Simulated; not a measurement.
# What other settings do to the phonons of (AlAs)3(ZnSe)1 [001] superlattice, started as zinc blende

Which inputs matter for the phonons of (AlAs)3(ZnSe)1 [001] superlattice, started as zinc blende, and which break the run?

Program: an electronic-structure code. Level of theory: DFT PBE, scalar-relativistic, plane waves, PAW. Results are calculated unless marked as measured.

The structure was built from a prototype and need not be the compound's stable phase.

### Step 1. The structure

The structure is orthorhombic, space group Pmm2 (No. 25). Conventional cell: a = 4.055 Å, b = 4.067 Å, c = 11.454 Å, α = 90.00°, β = 90.00°, γ = 90.00°. Nearest to Al lie 2 As at 2.46 Å and 2 Se at 2.49 Å. Nearest to Al lie 4 As at 2.46 to 2.50 Å. Nearest to As lie 4 Al at 2.46 to 2.50 Å. Nearest to As lie 2 Zn at 2.40 Å and 2 Al at 2.46 Å. Farther neighbours and most contacts between anions are not listed.

### Step 2. Modes at Γ

The cell comes from relaxations at this level that are not shown. The zone centre is the only wavevector solved here; it holds the modes that light can see, as far as symmetry allows. The response to a homogeneous field gives the Born charges and the dielectric tensor, and its change with displacement the Raman tensors.

input.yaml reads:

```yaml
crystal:
  lattice:
    - [2.8671936954, 2.8671936954, 0.0]
    - [-2.8757821044, 2.8757821044, 0.0]
    - [0.0, 0.0, 11.4540236965]
  atoms:
    - { symbol: Al, position: [0.0, 0.0, 0.0044375521] }
    - { symbol: Al, position: [0.5, 0.5, 0.2529420675] }
    - { symbol: Al, position: [0.0, 0.0, 0.5023357058] }
    - { symbol: As, position: [0.5, 0.0, 0.1257957686] }
    - { symbol: As, position: [1.0, 0.5, 0.3753019731] }
    - { symbol: As, position: [0.5, 0.0, 0.6243326505] }
    - { symbol: Se, position: [1.0, 0.5, 0.8789769161] }
    - { symbol: Zn, position: [0.5, 0.5, 0.7358773663] }
kpoints:
  mp_grid: { grid: [8, 8, 2] }
hamiltonian:
  xc: pbe
scf:
  occupations: { method: fixed }
output:
  eigenvalues: true
phonons:
  method: dfpt
  dielectric: true
  rigid_motions: translations
  raman: true
```

Started as:

```bash
$ dft run input.yaml --threads 4 --pin off --max-ram 14336MiB --backend cpu --events-out ev --progress --plain --runs-dir out
```

Numbers of over 12 decimals in the logs are rounded to 6 here.

Output:

```text
Engine: dft, x86_64-unknown-linux-gnu
Pseudopotentials: kind: paw
Pseudopotential: Al, paw, valence charge 3, recommended cutoff 420 eV (normal), Al.paw
Pseudopotential: As, paw, valence charge 15, recommended cutoff 420 eV (normal), As.paw
Pseudopotential: Se, paw, valence charge 16, recommended cutoff 420 eV (normal), Se.paw
Pseudopotential: Zn, paw, valence charge 12, recommended cutoff 420 eV (normal), Zn.paw
Functional definition: PBE
  parameter kappa = 0.804
  parameter beta = 0.066725
  exchange = pbe_x(kappa = kappa, mu = beta*pi^2/3)
  correlation = pbe_c(beta = beta)
Crystal: 8 atoms, lattice volume = 188.887 Å³
Basis set: ecut = 420 eV, 3679 PW (Γ), exchange–correlation on 60×60×160 points (8 copies of the dense FFT grid, shifted against one another)
Bands: 50, of which v1, the nominal top of the filled ones, is band 41 counted from 1 (40 counted from 0)
Symmetry: 4 space group operations
k-points: 68 of 128 (irreducible under 1 space group operation, time reversal used)
Non-local potential: Al, projectors of the file, l = 0: 2, l = 1: 2, l = 2: 1
Non-local potential: As, projectors of the file, l = 0: 2, l = 1: 2, l = 2: 3, l = 3: 1
Non-local potential: Se, projectors of the file, l = 0: 2, l = 1: 2, l = 2: 3, l = 3: 1
Non-local potential: Zn, projectors of the file, l = 0: 2, l = 1: 2, l = 2: 3, l = 3: 1
PAW form: soft (Blöchl's): semilocal exchange-correlation on the pseudo side does not see the compensation charge
PAW one-centre angular grid: Al, 110 points (default); XC on 64 Gauss nodes
PAW one-centre angular grid: As, 590 points (default); XC on 64 Gauss nodes
PAW one-centre angular grid: Se, 590 points (default); XC on 64 Gauss nodes
PAW one-centre angular grid: Zn, 590 points (default); XC on 64 Gauss nodes
Initial density: superposition of atomic densities (neutral atoms: chi_scale 0, normalization atom), corrected by the library's trained network
Initial wavefunctions: pseudopotential atomic-orbital guess
Functional: x = pbe(κ = 0.804, μ = 0.219515), c = pbe(β = 0.066725)
SCF iter   1: F=—  HF=-24973.155595 eV  |F-HF|=—  |Δ(HF+E_count)|=         —  Δρ=1.52e-3  dr2=8.42e-3  ethr=1.77e-3  ⟨swp⟩=4.8  Hψ=11492  notcnv=0  defer=437
preconditioner: auto → Resta (q_TF=auto, 2.374 Å⁻¹)  ε∞=4.7  [insulator: Δε(μ)=0.973 eV  Ē_g=9.062 eV  n_scr=48 (ndim 8)  ℏωp=17.5 eV  f_vac=0.028  ε∞_Penn≈4.7]
SCF iter   2: F=—  HF=-24973.153520 eV  |F-HF|=—  |Δ(HF+E_count)|=   2.07e-3  Δρ=8.07e-4  dr2=2.33e-3  ethr=1.03e-5  ⟨swp⟩=2.9  Hψ=6159  notcnv=0  defer=476
SCF iter   3: F=—  HF=-24973.153252 eV  |F-HF|=—  |Δ(HF+E_count)|=   2.68e-4  Δρ=2.15e-4  dr2=1.38e-4  ethr=2.84e-6  ⟨swp⟩=2.0  Hψ=6105  notcnv=0  defer=476
SCF iter   4: F=—  HF=-24973.153179 eV  |F-HF|=—  |Δ(HF+E_count)|=   7.25e-5  Δρ=1.11e-4  dr2=4.12e-5  ethr=1.68e-7  ⟨swp⟩=2.0  Hψ=5971  notcnv=0  defer=362
SCF iter   5: F=—  HF=-24973.153198 eV  |F-HF|=—  |Δ(HF+E_count)|=   1.86e-5  Δρ=5.52e-5  dr2=7.62e-6  ethr=5.03e-8  ⟨swp⟩=2.0  Hψ=4389  notcnv=0  defer=252
SCF iter   6: F=—  HF=-24973.153203 eV  |F-HF|=—  |Δ(HF+E_count)|=   5.04e-6  Δρ=5.42e-5  dr2=3.59e-6  ethr=9.29e-9  ⟨swp⟩=2.0  Hψ=5971  notcnv=0  defer=221
SCF iter   7: F=—  HF=-24973.153202 eV  |F-HF|=—  |Δ(HF+E_count)|=   4.63e-7  Δρ=8.81e-6  dr2=1.44e-7  ethr=4.38e-9  ⟨swp⟩=2.0  Hψ=4362  notcnv=0  defer=217
SCF iter   8: F=—  HF=-24973.153203 eV  |F-HF|=—  |Δ(HF+E_count)|=   3.39e-7  Δρ=2.25e-6  dr2=1.23e-8  ethr=1.76e-10  ⟨swp⟩=2.0  Hψ=5971  notcnv=0  defer=217
SCF iter   9: F=—  HF=-24973.153203 eV  |F-HF|=—  |Δ(HF+E_count)|=   5.02e-9  Δρ=8.86e-7  dr2=1.88e-9  ethr=1.51e-11  ⟨swp⟩=2.0  Hψ=5971  notcnv=0  defer=217
SCF iter  10: F=—  HF=-24973.153203 eV  |F-HF|=—  |Δ(HF+E_count)|=   3.24e-9  Δρ=2.73e-7  dr2=2.84e-10  ethr=2.30e-12  ⟨swp⟩=2.0  Hψ=4951  notcnv=0  defer=217
SCF iter  11: F=-24973.153203 eV  HF=-24973.153203 eV  |F-HF|=7.28e-12  |Δ(HF+E_count)|=  3.31e-10  Δρ=9.02e-8  dr2=4.02e-11  ethr=1.00e-12  ⟨swp⟩=14.3  Hψ=21044  notcnv=0
SCF 1 converged in 11 iterations: F = -24973.153203 eV  dr2 = 4.02e-11
  greatest PAW one-centre occupation: 1.000 electrons in one spin orbital (limit 2), on the Se atom at site 6 (counted from 0), in its partial waves of l = 2
DFPT response loops at Γ: preconditioner auto → Resta (q_TF=auto, 2.374 Å⁻¹)  ε∞=7.9 (no band partly filled); β = 1.00, the filter's whole step (`scf.mixing.beta` (0.50) is not read by the response loops at its default; to damp them type it under 1.00, their step now; it binds the ground state too); Broyden in place of MSR1
── the response to a field inside a basis, on 14×14×6 k-points: an SCF that follows is theirs, and a resumed run solves both again ──
Bands: 42, of which v1, the nominal top of the filled ones, is band 41 counted from 1 (40 counted from 0)
k-points: 147
Initial density: handed on by an earlier stage of this run
Initial wavefunctions: pseudopotential atomic-orbital guess (no wavefunctions were taken with the density)
Eigensolver: Dense (147 Hₖ)
SCF iter   1: F=—  HF=-24972.859606 eV  |F-HF|=—  |Δ(HF+E_count)|=         —  Δρ=5.22e-4  dr2=2.70e-4  ethr=1.00e-1
preconditioner: auto → Resta (q_TF=auto, 2.374 Å⁻¹)  ε∞=6.5  [insulator: Δε(μ)=1.027 eV  Ē_g=7.497 eV  n_scr=48 (ndim 8)  ℏωp=17.5 eV  f_vac=0.025  ε∞_Penn≈6.5]
SCF iter   2: F=—  HF=-24972.859686 eV  |F-HF|=—  |Δ(HF+E_count)|=   8.03e-5  Δρ=2.84e-4  dr2=8.70e-5  ethr=3.29e-7
SCF iter   3: F=—  HF=-24972.859750 eV  |F-HF|=—  |Δ(HF+E_count)|=   6.40e-5  Δρ=1.21e-4  dr2=1.67e-5  ethr=1.06e-7
SCF iter   4: F=—  HF=-24972.859751 eV  |F-HF|=—  |Δ(HF+E_count)|=   7.34e-7  Δρ=3.83e-5  dr2=2.20e-6  ethr=2.04e-8
SCF iter   5: F=—  HF=-24972.859751 eV  |F-HF|=—  |Δ(HF+E_count)|=   7.72e-7  Δρ=1.30e-5  dr2=4.28e-7  ethr=2.68e-9
SCF iter   6: F=—  HF=-24972.859752 eV  |F-HF|=—  |Δ(HF+E_count)|=   5.40e-7  Δρ=3.87e-6  dr2=4.94e-8  ethr=5.22e-10
SCF iter   7: F=—  HF=-24972.859752 eV  |F-HF|=—  |Δ(HF+E_count)|=   5.45e-8  Δρ=1.54e-6  dr2=5.29e-9  ethr=6.02e-11
SCF iter   8: F=—  HF=-24972.859752 eV  |F-HF|=—  |Δ(HF+E_count)|=   2.59e-9  Δρ=5.69e-7  dr2=8.48e-10  ethr=6.45e-12
SCF iter   9: F=-24972.859752 eV  HF=-24972.859752 eV  |F-HF|=3.64e-11  |Δ(HF+E_count)|=  4.58e-10  Δρ=1.45e-7  dr2=3.73e-11  ethr=1.03e-12
SCF 1 converged in 9 iterations: F = -24972.859752 eV  dr2 = 3.73e-11
DFPT response loops at Γ: preconditioner auto → Resta (q_TF=auto, 2.374 Å⁻¹)  ε∞=7.6 (no band partly filled); β = 1.00, the filter's whole step (`scf.mixing.beta` (0.50) is not read by the response loops at its default; to damp them type it under 1.00, their step now; it binds the ground state too); Broyden in place of MSR1
[...]
k-point 2: bands = [... 37 lower, 4.9621, 5.4628, 5.8823, 6.0360, 7.9990, 8.3108, 8.9742, 9.1449, ... 5 higher]
  k-point 67: bands = [... 37 lower, 3.7974, 3.8001, 3.8951, 4.3999, 8.3549, 8.7095, 8.9406, 9.1760, ... 5 higher]
--- Phonons (Γ-DFPT): 16 representative perturbations + reference, on 68 of 128 k-points (Σ response iterations 58) ---
  k mesh reduced under 1 symmetry operation, with k and −k counted as one. Each operation leaves every solved perturbation unchanged. A smaller set is not considered because the run solves the response to a homogeneous field
  ASR residual: 7.344e-5 → 0.000e0 eV/Å²; symmetrization residual: 2.225e-5 eV/Å²
  ASR residual per site (eV/Å²): 1.89e-5 1.74e-5 3.20e-5 2.88e-5 7.34e-5 3.96e-5 2.24e-5 3.99e-5
  Γ frequencies (cm⁻¹): 0.00 0.00 0.00 61.71 64.78 77.85 80.34 92.93 94.14 121.84 133.04 141.54 190.99 210.58 265.43 272.93 303.41 320.20 331.57 337.98 351.67 353.44 373.84 377.79
  ε∞ (high-frequency dielectric tensor):
        9.270934    -0.166357     0.000000
       -0.166357     9.270934    -0.000000
        0.000000    -0.000000     9.235198
  ε⁰ (static dielectric tensor: ions relaxed, cell fixed):
       11.893813    -0.110399     0.000000
       -0.110399    11.893813    -0.000000
        0.000000    -0.000000    11.933056
  ε⁰ − ε∞ (ionic part):
        2.622878     0.055958     0.000000
        0.055958     2.622878    -0.000000
        0.000000    -0.000000     2.697858
  softest optical mode at Γ: 61.71 cm⁻¹; the repairs (sum rule, projections) moved no ω² at Γ by more than (2.39 cm⁻¹)²
  Born effective charges Z* (e; rows j = field, columns β = displacement):
    site 0:
         2.46170   -0.07547    0.00000
        -0.07547    2.46170   -0.00000
        -0.00000   -0.00000    2.35384
    site 1:
         2.13186   -0.01818    0.00000
        -0.01818    2.13186   -0.00000
         0.00000   -0.00000    2.01124
    site 2:
         2.16562    0.02159    0.00000
         0.02159    2.16562   -0.00000
        -0.00000   -0.00000    1.94713
    site 3:
        -2.12758   -0.08309    0.00000
        -0.08309   -2.12758    0.00000
         0.00000    0.00000   -2.05807
    site 4:
        -2.13736    0.05598   -0.00000
         0.05598   -2.13736    0.00000
        -0.00000    0.00000   -1.96150
    site 5:
        -2.07781   -0.09493   -0.00000
        -0.09493   -2.07781    0.00000
         0.00000    0.00000   -2.03848
    site 6:
        -2.23705    0.32561   -0.00000
         0.32561   -2.23705    0.00000
        -0.00000   -0.00000   -2.53617
    site 7:
         1.82063   -0.13151   -0.00000
        -0.13151    1.82063   -0.00000
         0.00000   -0.00000    2.28202
  Z* charge neutrality: 5.192e-2 e pre-enforcement
  solved inside a basis spanned on kpoints, on 14×14×6 k-points transformed towards the longest dipole, which do not settle them: ε∞ is read to err by 1.6e-1, Z* by 1.3e-1 e (field_mesh: kpoints solves on kpoints); Z* is corrected for what the basis lacks
  Raman tensors (in the event stream and the table raman_tensors.tsv): an entry may err by 1.1e0 Å², one of the second-order susceptibility by 3.0e0 pm/V (basis, points and sum rule); their sum over the sites missed zero by 9.659e-3 Å² ahead of its enforcement
  optical modes at Γ without the LO–TO term, one row a degenerate level:
      ω (cm⁻¹)  modes    IR ((D/Å)²/amu)  static Raman (Å⁴/amu)  depolarisation
         61.71      1             0.0532                 1.3116           0.750
         64.78      1             0.0024                15.0686           0.750
         77.85      1             0.0000                 0.0006           0.750
         80.34      1             0.0021                22.6347           0.750
         92.93      1             0.0177                 6.2005           0.750
         94.14      1             0.0098                 2.7086           0.750
        121.84      1             0.3925               146.1032           0.011
        133.04      1             0.0008                28.5318           0.460
        141.54      1             1.6234               106.2387           0.750
        190.99      1             1.6553               337.7529           0.011
        210.58      1             2.1228               376.8372           0.085
        265.43      1             0.4447                87.9208           0.750
        272.93      1             6.0625                63.8442           0.750
        303.41      1             0.0111                48.6089           0.750
        320.20      1            14.0973               343.1002           0.750
        331.57      1             0.3426                 0.1826           0.750
        337.98      1             0.1460                47.3408           0.750
        351.67      1            14.6651               674.5387           0.185
        353.44      1            16.9632               298.5231           0.750
        373.84      1             0.0089                41.3207           0.016
        377.79      1             0.0780                71.8290           0.127
  optical modes at Γ + LO–TO along q̂ = [1.0000, 0.0000, 0.0000]:
      ω (cm⁻¹)  modes    IR ((D/Å)²/amu)  static Raman (Å⁴/amu)  depolarisation
         61.92      1             0.0422                 2.3244           0.750
         64.79      1             0.0019                15.1883           0.750
         77.85      1             0.0000                 0.0007           0.750
         80.34      1             0.0017                22.5110           0.750
         92.97      1             0.0138                 5.1145           0.750
         94.17      1             0.0077                 2.6471           0.750
        121.84      1             0.3925               146.1032           0.011
        133.04      1             0.0008                28.5318           0.460
        144.25      1             1.4084                77.0273           0.750
        190.99      1             1.6553               337.7529           0.011
        210.58      1             2.1228               376.8372           0.085
        265.64      1             0.1094                67.4364           0.750
        277.41      1             3.8750                46.7614           0.750
        303.42      1             0.0055                46.4749           0.750
        328.50      1            14.5467               327.1979           0.750
        332.18      1             1.6945                45.5770           0.750
        338.10      1             0.0871                39.3657           0.750
        351.67      1            14.6651               674.5387           0.185
        373.84      1             0.0089                41.3207           0.016
[...]
optical modes at Γ + LO–TO along q̂ = [0.0000, 1.0000, 0.0000]:
      ω (cm⁻¹)  modes    IR ((D/Å)²/amu)  static Raman (Å⁴/amu)  depolarisation
[...]
optical modes at Γ + LO–TO along q̂ = [0.0000, 0.0000, 1.0000]:
      ω (cm⁻¹)  modes    IR ((D/Å)²/amu)  static Raman (Å⁴/amu)  depolarisation
[...]
194.31      1             0.6287               188.2018           0.017
        216.51      1             1.9154               509.5326           0.100
        265.43      1             0.4447                87.9208           0.750
        272.93      1             6.0625                63.8442           0.750
        303.41      1             0.0111                48.6089           0.750
        320.20      1            14.0973               343.1002           0.750
        331.57      1             0.3426                 0.1826           0.750
        337.98      1             0.1460                47.3408           0.750
        353.44      1            16.9632               298.5231           0.750
        373.74      1             0.4354                38.5048           0.735
        375.99      1             7.2147              1041.4952           0.213
        379.58      1             8.5140               393.0295           0.305
[key lines of the parts left out:]
SCF converged after 11 iterations
Free energy (F): -24973.153203 eV
Fermi energy:    6.443135 eV
```

Wall time 23 min (4 threads of Intel Xeon Platinum 8375C at 2.90GHz (Ice Lake), shared host); peak memory 4.6 GiB.

Numbers from this step:

```
gap on the k-mesh                                       : 0.9563 eV
volume per atom                                         : 23.61 Å³
sum-rule residual before enforcement                    : 7.34e-5 eV/Å²
miss of the charge sum rule                             : 0.05192 e
estimated error of the dielectric tensor                : 0.1593
estimated error of the Born charges                     : 0.1341 e
point group                                             : mm2
highest optical mode at the zone centre (no LO-TO term) : 377.8 cm⁻¹
lowest optical zone-centre mode                         : 61.71 cm⁻¹
mean high-frequency dielectric constant                 : 9.259
largest Born charge (third of the trace)                : 2.426 e
mean static dielectric constant                         : 11.91
top of the zone-centre spectrum with the field          : 379.6 cm⁻¹
```

Without the LO-TO term. Patterns of degenerate modes are one choice out of their space. Modes at Γ, with each element's share of the kinetic energy:

| mode | frequency (cm⁻¹) | symmetry | Al % | As % | Se % | Zn % |
| --- | --- | --- | --- | --- | --- | --- |
| 1 | 0.0 | acoustic | 18 | 50 | 18 | 15 |
| 2 | 0.0 | acoustic | 18 | 50 | 18 | 15 |
| 3 | 0.0 | acoustic | 18 | 50 | 18 | 15 |
| 4 | 61.7 | B1 | 9 | 23 | 16 | 53 |
| 5 | 64.8 | B2 | 11 | 47 | 10 | 32 |
| 6 | 77.8 | B1 | 27 | 70 | 3 | 0 |
| 7 | 80.3 | B2 | 25 | 47 | 25 | 3 |
| 8 | 92.9 | B1 | 27 | 71 | 0 | 2 |
| 9 | 94.1 | B2 | 28 | 50 | 21 | 1 |
| 10 | 121.8 | A1 | 11 | 57 | 9 | 23 |
| 11 | 133.0 | A1 | 11 | 39 | 38 | 11 |
| 12 | 141.5 | B1 | 1 | 5 | 63 | 31 |
| 13 | 191.0 | A1 | 2 | 50 | 30 | 18 |
| 14 | 210.6 | A1 | 2 | 65 | 0 | 33 |
| 15 | 265.4 | B2 | 4 | 50 | 1 | 46 |
| 16 | 272.9 | B2 | 71 | 2 | 25 | 2 |
| 17 | 303.4 | B2 | 72 | 28 | 0 | 0 |
| 18 | 320.2 | B2 | 72 | 27 | 0 | 1 |
| 19 | 331.6 | B1 | 73 | 27 | 0 | 0 |
| 20 | 338.0 | B1 | 73 | 27 | 0 | 0 |
| 21 | 351.7 | A1 | 78 | 20 | 1 | 1 |
| 22 | 353.4 | B1 | 73 | 27 | 0 | 0 |
| 23 | 373.8 | A1 | 92 | 8 | 0 | 0 |
| 24 | 377.8 | A1 | 86 | 10 | 4 | 0 |

Displacements in mode 4 (61.7 cm⁻¹), the largest set to 1:
```
Al1 -0.39 -0.39  0.00
Al2 -0.43 -0.43  0.00
Al3 -0.24 -0.24  0.00
As4 -0.42 -0.42  0.00
As5 -0.41 -0.41  0.00
As6 -0.17 -0.17  0.00
Se7  0.50  0.50  0.00
Zn8  1.00  1.00  0.00
```

Displacements in mode 19 (331.6 cm⁻¹), the largest set to 1:
```
Al1 -0.50 -0.50  0.00
Al2  1.00  1.00  0.00
Al3 -0.75 -0.75  0.00
As4  0.16  0.16  0.00
As5 -0.36 -0.36  0.00
As6  0.30  0.30  0.00
Se7  0.00  0.00  0.00
Zn8 -0.01 -0.01  0.00
```

Before it was imposed, the acoustic sum rule was missed by 7.3e-5 eV/Å² and the charge sum rule by 0.052 e. The charge miss is large and points to the mesh or the basis. The lowest optical mode is real, 61.7 cm⁻¹.

The log warns of the k mesh: “the force constants stand on the 8×8×2 k-mesh, whose period is 8.46 times the interband length at k = (0.0000, 0.0000, 0.0000), direct gap 0.956 eV, under 14: take them and everything formed from them as unconverged”.

(Continued in part 2 of 2.)

[Logs are printed without paths, hosts, clocks, repeated set-up lines and the standing remarks that a program may print on its own settings, such as how far it seeks lower states.]

[Hosts, paths, dates, database ids (printed as entryN), source tags and the programs' standing remarks are cut or masked in the printed files.]
